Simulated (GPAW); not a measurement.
## 1T-HfO2 monolayer: dipole along the normal against field, fitted and tested on a withheld row

System: 1T-HfO2 monolayer, 2 O and 1 Hf in the cell. Cell as run: a = 3.221, b = 3.221, c = 15.978 Å, angles 90.0, 90.0, 120.0°, 3 atoms. From the study “Screening of a field by 1T-HfO2 monolayer”.

Method: GPAW, PAW setups; layer in a repeated cell with vacuum, relaxation of atoms and in-plane cell; induced dipole against applied field (GPAW 26.7.0). Settings shared by all rows: cutoff 500 eV. The levels nearest the Fermi level on the mesh lie 4.80 eV apart, so the slab is gapped there: the smearing puts the Fermi level inside the gap, and from either face the ionisation energy is the work function plus 1.1 eV. Both are Kohn-Sham levels on the mesh, and semilocal gaps are too small, so the affinity tends to come out too large and the ionisation energy too small. The layer's cell and atoms come from the relaxation; spin-orbit coupling and temperature are left out.

Results; the value marked ? is withheld:

| field (V/Å) | dipole along the normal (e·Å) |
| --- | --- |
| -0.2 | ? |
| -0.1 | -0.01475 |
| -0.05 | -0.00737 |
| 0 | -0.00012 |
| 0.05 | 0.00738 |
| 0.1 | 0.01476 |
| 0.2 | 0.02951 |
| 0.3 | 0.04428 |

**Question.** What dipole along the normal should the row at field = -0.2 V/Å hold? Fit a suitable law to the other rows.

**Law.** In a weak field the induced dipole is proportional to the field, so the points should lie on a straight line whose intercept is the permanent dipole. In symbols, p = c0 + c1 F, with dipole along the normal in e·Å.

**Fit.** Least squares on 7 rows: the means are 0.0714286 for F and 0.0105271 for the value; the sums about the means are Sxx = 0.119286 and Sxy = 0.0176109. So c1 = Sxy/Sxx = 0.147637 and c0 = 0.0105271 − c1 × 0.0714286 = -1.8323e-5.

| field (V/Å) | computed | fit | computed − fit |
| --- | --- | --- | --- |
| -0.1 | -0.01475 | -0.014782 | 0.000032 |
| -0.05 | -0.00737 | -0.007400 | 0.000030 |
| 0 | -0.00012 | -0.000018 | -0.000102 |
| 0.05 | 0.00738 | 0.007364 | 0.000016 |
| 0.1 | 0.01476 | 0.014745 | 0.000015 |
| 0.2 | 0.02951 | 0.029509 | 0.000001 |
| 0.3 | 0.04428 | 0.044273 | 0.000007 |

The slope, 0.148 e Å²/V, is the response of the cell; times 14.40 eV Å it is a polarisability volume α of 2.13 Å³. Over the cell's area of 8.986 Å², 4πα/A = 2.97 Å, which in a slab model is d (1 − 1/ε).

**Prediction.** At field = -0.2 V/Å the law predicts -0.029546 e·Å. The computed value is -0.02950 e·Å, 0.000046 above the prediction (0.2 % of it). The row lies beyond the fitted rows, so this is an extrapolation. The miss is about equal to the rms residual of the fit, 0.000043.

Wall times in the study that this comes from, which may hold more runs than are used here (GPAW, whole script, PBE, HfO2, 3 atoms, k-mesh 12×12, cutoff 500 eV): 8 runs, 27 s to 1.7 min each, on 1 thread of Arm Neoverse V2, shared host.

[Hosts, paths, dates, database ids (printed as entryN), source tags and the programs' standing remarks are cut or masked in the printed files.]
